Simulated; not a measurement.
```xyz
27
Lattice="1.442 -2.039 0.000 1.442 2.039 0.000 0.000 0.000 72.868" Properties=species:S:1:pos:R:3 subject="I(V) of Cr(110) / 4.5 Å / 3 layers Fe(110) / 5.5 Å / Cr(110)" method="plane-wave DFT, PBE, PAW files, collinear spin; density and current solved under bias between two reservoirs (Landauer), atoms on ideal sites; PAW set soft_1" program="unnamed code" settings_of_one_run="cutoff 420 eV, 8×8×1 k-mesh, Fermi-Dirac occupations, smearing width 0.1 eV, lead face Cr(110), film Fe(110), film layers 3, gap left 4.5 Å, gap right 5.5 Å, probe broadening 0.025 eV, PAW set soft 1, starting moments on Fe, summing to 9 μB" cost="2 runs, 3.6 h in all on 4 threads of Arm Neoverse V1, shared host (the runs of this entry)" notes="The run is spin-polarised, with a total moment of 8.06 μB a cell (absolute 8.38). The program’s warnings: look outside group, minimisation memory short and xc potential rough in thin density. On every other k-point the current differs by up to 6.8 % (at 0.5 V), a sign, though no proof, that the mesh serves. One magnetic start was tried, and the two spins conduct in parallel without mixing." conductance_at_0_v_with_the_probe="6.3e13 S/m²" current_density_at_0p5_v_with_the_probe="2.50e13 A/m²" voltage_drop_at_0p5_v_with_the_probe="0.477 V"
Cr    0.000    0.000    7.000
Cr    1.442    0.000    9.039
Cr    0.000    0.000   11.078
Cr    1.442    0.000   13.118
Cr    0.000    0.000   15.157
Cr    1.442    0.000   17.196
Cr    0.000    0.000   19.235
Cr    1.442    0.000   21.275
Cr    0.000    0.000   23.314
Cr    1.442    0.000   25.353
Cr    0.000    0.000   27.392
Cr    1.442    0.000   29.431
Fe    0.000    0.000   33.931
Fe    1.442    0.000   35.934
Fe    0.000    0.000   37.937
Cr    1.442    0.000   43.437
Cr    0.000    0.000   45.476
Cr    1.442    0.000   47.515
Cr    0.000    0.000   49.554
Cr    1.442    0.000   51.593
Cr    0.000    0.000   53.633
Cr    1.442    0.000   55.672
Cr    0.000    0.000   57.711
Cr    1.442    0.000   59.750
Cr    0.000    0.000   61.790
Cr    1.442    0.000   63.829
Cr    0.000    0.000   65.868
```

[Logs are printed without paths, hosts, clocks, repeated set-up lines and the standing remarks that a program may print on its own settings, such as how far it seeks lower states.]

[Hosts, paths, dates, database ids (printed as entryN), source tags and the programs' standing remarks are cut or masked in the printed files.]
